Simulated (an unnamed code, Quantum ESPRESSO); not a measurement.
# Thickness dependence of 1T-CdCl2, part 2 of 7

Wanted: polarisability and band edges of 1T-CdCl2, layer by layer.

Quantum ESPRESSO 7.5; plane-wave DFT, LDA, GBRV ultrasoft pseudopotentials; geometry by the unnamed code with PAW datasets.

So far: The starting structure; Relaxation with the unnamed code, 1 layer.

### Step 3. Self-consistent run, 1 layer: no field

The zero-field run is the reference. tefield and dipfield are on already, so that all runs share k-points and boundary.

Level of this step: plane-wave DFT, LDA, GBRV ultrasoft pseudopotentials (Quantum ESPRESSO 7.5).

n1.f0.in reads:

```
&control
  prefix = 'n1.f0'
  outdir = './out'
  pseudo_dir = './pseudo'
  calculation = 'scf'
  tprnfor = .true.
  tefield = .true.
  dipfield = .true.
/
&system
  ibrav = 0
  nat = 3
  ntyp = 2
  ecutwfc = 40
  ecutrho = 200
  occupations = 'smearing'
  smearing = 'fd'
  degauss = 0.004
  edir = 3
  emaxpos = 0.97
  eopreg = 0.04
  eamp = 0.0
  nbnd = 17
/
&electrons
  conv_thr = 1e-09
  mixing_beta = 0.4
  electron_maxstep = 120
  mixing_mode = 'plain'
/
ATOMIC_SPECIES
  Cl  35.4500  cl_lda_v1.4.uspp.F.UPF
  Cd  112.4140  cd_lda_v1.uspp.F.UPF
CELL_PARAMETERS angstrom
  3.91398141386487 0.00000000000000 -0.00000000000000
  -1.95699070693243 3.38960733434711 0.00000000000000
  -0.00000000000000 -0.00000000000000 18.78885438200000
ATOMIC_POSITIONS crystal
  Cl  0.666666666667 0.333333333333 0.423825713985
  Cd  0.000000000000 0.000000000000 0.500032459350
  Cl  0.333333333333 0.666666666667 0.576141826666
K_POINTS automatic
  6 6 1 0 0 0
```

On the command line:

```console
$ OMP_NUM_THREADS=1 mpirun -n 4 pw.x -nk 2 -in n1.f0.in > n1.f0.out
```

The program printed:

```text
Program PWSCF v.7.5 starts
[citation notice left out]

     Parallel version (MPI & OpenMP), running on       4 processor cores
     Number of MPI processes:                 4
     Threads/MPI process:                     1

     MPI processes distributed on     1 nodes
[...]
Current dimensions of program PWSCF are:
     Max number of different atomic species (ntypx) = 10
     Max number of k-points (npk) =  40000
     Max angular momentum in pseudopotentials (lmaxx) =  4
     Presently no symmetry can be used with electric field

     K-points division:     npool     =       2
     R & G space division:  proc/nbgrp/npool/nimage =       2
     Subspace diagonalization in iterative solution of the eigenvalue problem:
     a serial algorithm will be used

     Parallelization info
     --------------------
     sticks:   dense  smooth     PW     G-vecs:    dense   smooth      PW
     Min         372     297     99                40128    28701    5261
     Max         373     298    100                40155    28712    5266
     Sum         745     595    199                80283    57413   10527

     Using Slab Decomposition

     bravais-lattice index     =            0
     lattice parameter (alat)  =       7.3964  a.u.
     unit-cell volume          =    1682.1513 (a.u.)^3
     number of atoms/cell      =            3
     number of atomic types    =            2
     number of electrons       =        26.00
     number of Kohn-Sham states=           17
     kinetic-energy cutoff     =      40.0000  Ry
     charge density cutoff     =     200.0000  Ry
     scf convergence threshold =      1.0E-09
     mixing beta               =       0.4000
     number of iterations used =            8  plain     mixing
     Exchange-correlation= SLA  PZ   NOGX NOGC
                           (   1   1   0   0   0   0   0)

     celldm(1)=   7.396353  celldm(2)=   0.000000  celldm(3)=   0.000000
     celldm(4)=   0.000000  celldm(5)=   0.000000  celldm(6)=   0.000000

     crystal axes: (cart. coord. in units of alat)
               a(1) = (   1.000000   0.000000  -0.000000 )
               a(2) = (  -0.500000   0.866025   0.000000 )
               a(3) = (  -0.000000  -0.000000   4.800445 )

     reciprocal axes: (cart. coord. in units 2 pi/alat)
               b(1) = (  1.000000  0.577350  0.000000 )
               b(2) = (  0.000000  1.154701  0.000000 )
               b(3) = (  0.000000  0.000000  0.208314 )

     PseudoPot. # 1 for Cl read from file:
     ./pseudo/cl_lda_v1.4.uspp.F.UPF
     Pseudo is Ultrasoft + core correction, Zval =  7.0
     Generated by new atomic code, or converted to UPF format
     Using radial grid of  909 points,  6 beta functions with:
                l(1) =   0
                l(2) =   0
                l(3) =   1
                l(4) =   1
                l(5) =   2
                l(6) =   2
     Q(r) pseudized with  8 coefficients,  rinner =    1.300   1.300   1.300
                                                       1.300   1.300

     PseudoPot. # 2 for Cd read from file:
     ./pseudo/cd_lda_v1.uspp.F.UPF
     Pseudo is Ultrasoft + core correction, Zval = 12.0
     Generated by new atomic code, or converted to UPF format
     Using radial grid of  889 points,  6 beta functions with:
                l(1) =   0
                l(2) =   0
                l(3) =   1
                l(4) =   1
                l(5) =   2
                l(6) =   2
     Q(r) pseudized with  6 coefficients,  rinner =    1.000   1.000   1.000
                                                       1.000   1.000

     atomic species   valence    mass     pseudopotential
     Cl                7.00    35.45000     Cl( 1.00)
     Cd               12.00   112.41400     Cd( 1.00)

     No symmetry found

   Cartesian axes

     site n.     atom                  positions (alat units)
         1        Cl     tau(   1) = (   0.5000000   0.2886751   2.0345522  )
         2        Cd     tau(   2) = (   0.0000000   0.0000000   2.4003786  )
         3        Cl     tau(   3) = (  -0.0000000   0.5773503   2.7657374  )

     number of k points=    20  Fermi-Dirac smearing, width (Ry)=  0.0040
                       cart. coord. in units 2pi/alat
        k(    1) = (   0.0000000   0.0000000   0.0000000), wk =   0.0555556
        k(    2) = (   0.0000000   0.1924501   0.0000000), wk =   0.1111111
        k(    3) = (   0.0000000   0.3849002   0.0000000), wk =   0.1111111
        k(    4) = (   0.0000000  -0.5773503   0.0000000), wk =   0.0555556
        k(    5) = (   0.1666667   0.0962250   0.0000000), wk =   0.1111111
        k(    6) = (   0.1666667   0.2886751   0.0000000), wk =   0.1111111
        k(    7) = (   0.1666667   0.4811252   0.0000000), wk =   0.1111111
        k(    8) = (   0.1666667  -0.4811252   0.0000000), wk =   0.1111111
        k(    9) = (   0.1666667  -0.2886751   0.0000000), wk =   0.1111111
        k(   10) = (   0.1666667  -0.0962250   0.0000000), wk =   0.1111111
[...]
k(   20) = (  -0.5000000  -0.8660254   0.0000000), wk =   0.0555556

     Dense  grid:    80283 G-vectors     FFT dimensions: (  36,  36, 160)

     Smooth grid:    57413 G-vectors     FFT dimensions: (  30,  30, 144)

     Initial potential from superposition of free atoms

     starting charge      25.5000, renormalised to      26.0000

     negative rho (up, down):  5.112E-02 0.000E+00

     Adding external electric field

     Computed dipole along edir(3) :
        Dipole                0.0005 Ry au,          0.0012 Debye
        Dipole field          0.0000 Ry au,

        Potential amp.       -0.0002 Ry
        Total length         34.0856 bohr

     Starting wfcs are   17 randomized atomic wfcs

     Self-consistent Calculation

     iteration #  1     ecut=    40.00 Ry     beta= 0.40
     Davidson diagonalization with overlap
     ethr =  1.00E-02,  avg # of iterations =  4.5

     Threshold (ethr) on eigenvalues was too large:
     Diagonalizing with lowered threshold

     Davidson diagonalization with overlap
     ethr =  1.49E-04,  avg # of iterations =  6.7

     negative rho (up, down):  5.031E-02 0.000E+00

     Adding external electric field

     Computed dipole along edir(3) :
        Dipole                0.0012 Ry au,          0.0030 Debye
        Dipole field          0.0000 Ry au,

        Potential amp.       -0.0006 Ry
        Total length         34.0856 bohr

     total energy              =    -181.30848549 Ry
     estimated scf accuracy    <       0.03958112 Ry

     iteration #  2     ecut=    40.00 Ry     beta= 0.40
[...]
negative rho (up, down):  4.981E-02 0.000E+00

[...]
Dipole                0.0005 Ry au,          0.0013 Debye
[...]
total energy              =    -181.31364698 Ry
     estimated scf accuracy    <       0.00585724 Ry

     iteration #  3     ecut=    40.00 Ry     beta= 0.40
[...]
negative rho (up, down):  4.935E-02 0.000E+00

[...]
Dipole                0.0014 Ry au,          0.0036 Debye
[...]
total energy              =    -181.31353166 Ry
     estimated scf accuracy    <       0.00146190 Ry

     iteration #  4     ecut=    40.00 Ry     beta= 0.40
[...]
negative rho (up, down):  4.926E-02 0.000E+00

[...]
Dipole                0.0000 Ry au,          0.0000 Debye
[...]
total energy              =    -181.31361245 Ry
     estimated scf accuracy    <       0.00008138 Ry

     iteration #  5     ecut=    40.00 Ry     beta= 0.40
[...]
c_bands:  1 eigenvalues not converged
[...]
negative rho (up, down):  4.925E-02 0.000E+00

[...]
Dipole                0.0021 Ry au,          0.0052 Debye
[...]
total energy              =    -181.31364211 Ry
     estimated scf accuracy    <       0.00000789 Ry

     iteration #  6     ecut=    40.00 Ry     beta= 0.40
[...]
negative rho (up, down):  4.924E-02 0.000E+00

[...]
Dipole                0.0006 Ry au,          0.0016 Debye
[...]
total energy              =    -181.31364504 Ry
     estimated scf accuracy    <       0.00000184 Ry

     iteration #  7     ecut=    40.00 Ry     beta= 0.40
[...]
negative rho (up, down):  4.924E-02 0.000E+00

[...]
Dipole                0.0008 Ry au,          0.0021 Debye
[...]
total energy              =    -181.31364534 Ry
     estimated scf accuracy    <       0.00000020 Ry

     iteration #  8     ecut=    40.00 Ry     beta= 0.40
[...]
negative rho (up, down):  4.924E-02 0.000E+00

[...]
Dipole                0.0009 Ry au,          0.0022 Debye
[...]
total energy              =    -181.31364467 Ry
     estimated scf accuracy    <       0.00000007 Ry

     iteration #  9     ecut=    40.00 Ry     beta= 0.40
[...]
negative rho (up, down):  4.924E-02 0.000E+00

[...]
Dipole                0.0009 Ry au,          0.0022 Debye
[...]
total energy              =    -181.31364469 Ry
     estimated scf accuracy    <          7.9E-09 Ry

     iteration # 10     ecut=    40.00 Ry     beta= 0.40
[...]
negative rho (up, down):  4.924E-02 0.000E+00

[...]
Dipole                0.0008 Ry au,          0.0021 Debye
[...]
End of self-consistent calculation

          k = 0.0000 0.0000 0.0000 (  7241 PWs)   bands (ev):

   -18.2879 -17.7480 -11.2885 -11.2885 -11.0977 -10.8928 -10.8928  -7.4718
    -5.4961  -5.4961  -5.4932  -4.9543  -4.9543  -1.3456   0.9266   2.7802
     2.9345

          k = 0.0000 0.1925 0.0000 (  7231 PWs)   bands (ev):

   -18.1851 -17.7439 -11.2433 -11.2118 -11.0396 -10.9156 -10.8922  -7.5898
    -6.0439  -5.7056  -5.4559  -5.3647  -4.9705  -0.7411   1.6760   2.7904
     3.2333

          k = 0.0000 0.3849 0.0000 (  7199 PWs)   bands (ev):

   -17.9588 -17.7439 -11.1918 -11.1118 -10.9262 -10.8775 -10.8392  -7.9297
    -6.9548  -6.1236  -5.9777  -5.1694  -4.9858  -0.3119   1.8798   3.7651
     4.0012

          k = 0.0000-0.5774 0.0000 (  7160 PWs)   bands (ev):

   -17.7963 -17.7861 -11.1881 -11.1329 -10.9008 -10.7828 -10.7336  -8.1183
    -7.4261  -6.3307  -6.0801  -5.0747  -4.9904  -0.4430   1.8689   4.3982
     4.6587

          k = 0.1667 0.0962 0.0000 (  7231 PWs)   bands (ev):

   -18.1851 -17.7439 -11.2433 -11.2118 -11.0396 -10.9156 -10.8922  -7.5898
    -6.0439  -5.7056  -5.4559  -5.3647  -4.9705  -0.7411   1.6760   2.7904
     3.2333

          k = 0.1667 0.2887 0.0000 (  7189 PWs)   bands (ev):

   -18.0206 -17.7406 -11.1899 -11.0908 -10.9737 -10.9273 -10.8621  -7.8227
    -6.5371  -6.3608  -5.6616  -5.2333  -5.1347  -0.2144   2.6135   2.6441
     3.7525

[...]
the Fermi energy is    -3.0592 ev

!    total energy              =    -181.31364469 Ry
     estimated scf accuracy    <          1.9E-10 Ry
     smearing contrib. (-TS)   =      -0.00000000 Ry
     internal energy E=F+TS    =    -181.31364469 Ry

     The total energy is F=E-TS. E is the sum of the following terms:
     one-electron contribution =    -691.73002346 Ry
     hartree contribution      =     354.95530909 Ry
     xc contribution           =     -57.70400160 Ry
     ewald contribution        =     213.16507127 Ry
     electric field correction =       0.00000001 Ry

     convergence has been achieved in  10 iterations

     negative rho (up, down):  4.924E-02 0.000E+00

     Forces acting on atoms (cartesian axes, Ry/au):

     atom    1 type  1   force =     0.00000025   -0.00000187    0.01932545
     atom    2 type  2   force =    -0.00000035    0.00000394   -0.00026753
     atom    3 type  1   force =     0.00000010   -0.00000207   -0.01905792

     Total force =     0.027143     Total SCF correction =     0.000044

[...]
=------------------------------------------------------------------------------=
   JOB DONE.
=------------------------------------------------------------------------------=
```

Read from the output:

```
free energy                          : -2466.8978 eV
Fermi energy                         : -3.059 eV
dipole along the normal              : 4.37e-4 e·Å
valence top, on the run's zero       : -4.954 eV
conduction bottom, on the run's zero : -1.346 eV
gap by band count                    : 3.609 eV
```

The run needed 10 iterations to bring the estimated error under 1e-09 Ry; the largest force on any atom, held or free, is 0.50 eV/Å.

### Step 4. Electrostatic potential, 1 layer

plot_num = 11 writes the bare and Hartree potential. It leaves out exchange and correlation, which fade slowly, so it flattens close to the surface.

n1.f0.pot.in reads:

```
&inputpp
  prefix = 'n1.f0'
  outdir = './out'
  filplot = 'n1.f0.pot.dat'
  plot_num = 11
/
```

On the command line:

```console
$ OMP_NUM_THREADS=1 mpirun -n 4 pp.x -in n1.f0.pot.in > n1.f0.pot.out
```

The program printed:

```text
[banner, memory and clock lines left out]
Program POST-PROC v.7.5 starts

          URL

     ./out/n1.f0.save/

     IMPORTANT: XC functional enforced from input :
     Exchange-correlation= PZ
                           (   1   1   0   0   0   0   0)
     Any further DFT definition will be discarded
     Please, verify this is what you really want

     negative rho (up, down):  4.924E-02 0.000E+00

     Adding external electric field

     Computed dipole along edir(3) :
        Dipole                0.0008 Ry au,          0.0021 Debye
        Dipole field          0.0000 Ry au,

        Potential amp.       -0.0004 Ry
        Total length         34.0856 bohr

     Calling punch_plot, plot_num =  11

     Adding external electric field

     Computed dipole along edir(3) :
        Dipole                0.0008 Ry au,          0.0021 Debye
        Dipole field          0.0000 Ry au,

        Potential amp.       -0.0004 Ry
        Total length         34.0856 bohr

     Writing data to file  n1.f0.pot.dat
     Message from routine chdens:
     namelist plot not found or invalid, exiting
```

Read from the output:

```
slope of the potential above                                          : 3.57e-5 eV/Å
upper vacuum line continued to the top atoms, over the valence top    : 8.209 eV
slope of the potential below                                          : -9.30e-6 eV/Å
lower vacuum line continued to the bottom atoms, over the valence top : 8.215 eV
vacuum level at the upper face over the valence top of the mesh       : 8.209 eV
vacuum level at the lower face over the valence top of the mesh       : 8.215 eV
```

Electrostatic potential energy of an electron, with the sawtooth; zero at the highest filled level of the SCF mesh. Potential energy, planar mean against z:

z (Å), potential energy, planar mean (eV) and a bar from the least value:
```
        0       8.21 ##############################
        1       8.22 ##############################
        2       8.22 ##############################
        3       8.22 ##############################
        4       8.22 ##############################
        5       8.21 ##############################
        6       8.17 ##############################
        7       6.81 ###########################
        8      -6.79 
        9      -2.50 #########
       10      -1.27 ###########
       11      -5.00 ####
       12       7.53 #############################
       13       8.19 ##############################
       14       8.21 ##############################
       15       8.21 ##############################
       16       8.21 ##############################
       17       8.21 ##############################
       18       8.21 ##############################
```

### Step 5. Ground state, 1 layer: field 0.1 V/Å

eamp is the field in Hartree atomic units (1 a.u. = 51.42 V/Å). With dipfield on, it is the field in the vacuum beside an isolated sheet. The run starts from the density of the one before.

n1.f1.in is the input of step 3 with these lines changed:

```diff
@@ -1,3 +1,3 @@
 &control
-  prefix = 'n1.f0'
+  prefix = 'n1.f1'
   outdir = './out'
@@ -21,3 +21,3 @@
   eopreg = 0.04
-  eamp = 0.0
+  eamp = 0.00194469
   nbnd = 17
@@ -29,2 +29,3 @@
   mixing_mode = 'plain'
+  startingpot = 'file'
 /
```

On the command line:

```console
$ cp -r out/n1.f0.save out/n1.f1.save
$ OMP_NUM_THREADS=1 mpirun -n 4 pw.x -nk 2 -in n1.f1.in > n1.f1.out
```

The program printed:

```text
[banner, memory and clock lines left out]
Program PWSCF v.7.5 starts
[...]
number of electrons       =        26.00
     number of Kohn-Sham states=           17
     kinetic-energy cutoff     =      40.0000  Ry
     charge density cutoff     =     200.0000  Ry
[...]
number of k points=    20  Fermi-Dirac smearing, width (Ry)=  0.0040
[...]
Dense  grid:    80283 G-vectors     FFT dimensions: (  36,  36, 160)
[...]
The initial density is read from file :
[...]
negative rho (up, down):  4.924E-02 0.000E+00
[...]
Starting wfcs are   17 randomized atomic wfcs
[...]
negative rho (up, down):  4.928E-02 0.000E+00
[...]
estimated scf accuracy    <       0.00153001 Ry
[...]
negative rho (up, down):  4.928E-02 0.000E+00
[...]
estimated scf accuracy    <       0.00108467 Ry
[...]
negative rho (up, down):  4.928E-02 0.000E+00
[...]
estimated scf accuracy    <       0.00000425 Ry
[...]
negative rho (up, down):  4.926E-02 0.000E+00
[...]
estimated scf accuracy    <       0.00000066 Ry
[...]
negative rho (up, down):  4.925E-02 0.000E+00
[...]
estimated scf accuracy    <       0.00000004 Ry
[...]
negative rho (up, down):  4.924E-02 0.000E+00
[...]
estimated scf accuracy    <          6.0E-09 Ry
[...]
negative rho (up, down):  4.924E-02 0.000E+00
[...]
Computed dipole along edir(3) :
        Dipole                0.0559 Ry au,          0.1421 Debye
        Dipole field          0.0004 Ry au,
        E field amplitude [Ha a.u.]:  1.9447E-03
        Potential amp.        0.1041 Ry
        Total length         34.0856 bohr
[...]
the Fermi energy is    -2.4733 ev
!    total energy              =    -181.31375510 Ry
     estimated scf accuracy    <          7.3E-10 Ry
     smearing contrib. (-TS)   =      -0.00000000 Ry
     internal energy E=F+TS    =    -181.31375510 Ry
[...]
one-electron contribution =    -691.72948258 Ry
     hartree contribution      =     354.95482453 Ry
     xc contribution           =     -57.70397425 Ry
     ewald contribution        =     213.16507127 Ry
     electric field correction =      -0.00019408 Ry
     convergence has been achieved in   7 iterations
     negative rho (up, down):  4.924E-02 0.000E+00
[...]
Total force =     0.027182     Total SCF correction =     0.000053
[...]
```

Numbers from this step:

- free energy: -2466.8993 eV
- Fermi energy: -2.473 eV
- dipole along the normal: 0.02958 e·Å
- valence top, on the run's zero: -4.939 eV
- conduction bottom, on the run's zero: -1.332 eV
- gap by band count: 3.607 eV

### Step 6. Electrostatic potential, 1 layer

n1.f1.pot.in reads:

```
&inputpp
  prefix = 'n1.f1'
  outdir = './out'
  filplot = 'n1.f1.pot.dat'
  plot_num = 11
/
```

On the command line:

```console
$ OMP_NUM_THREADS=1 mpirun -n 4 pp.x -in n1.f1.pot.in > n1.f1.pot.out
```

Numbers from this step:

| Item | Value |
| --- | --- |
| slope of the potential above | 0.1000 eV/Å |
| upper vacuum line continued to the top atoms, over the valence top | 8.153 eV |
| slope of the potential below | 0.09999 eV/Å |
| lower vacuum line continued to the bottom atoms, over the valence top | 8.271 eV |

The slope in the vacuum is 0.100 eV/Å for an applied 0.10 V/Å, as it should be.

[end of part 2 of 7]

[Logs are printed without paths, hosts, clocks, repeated set-up lines and the standing remarks that a program may print on its own settings, such as how far it seeks lower states.]

[Hosts, paths, dates, database ids (printed as entryN), source tags and the programs' standing remarks are cut or masked in the printed files.]

[Maps of the electrostatic potential energy from the unnamed code leave out the sawtooth potential of an applied field or a dipole correction, so their vacuum need not be flat; planar profiles and work functions include it.]
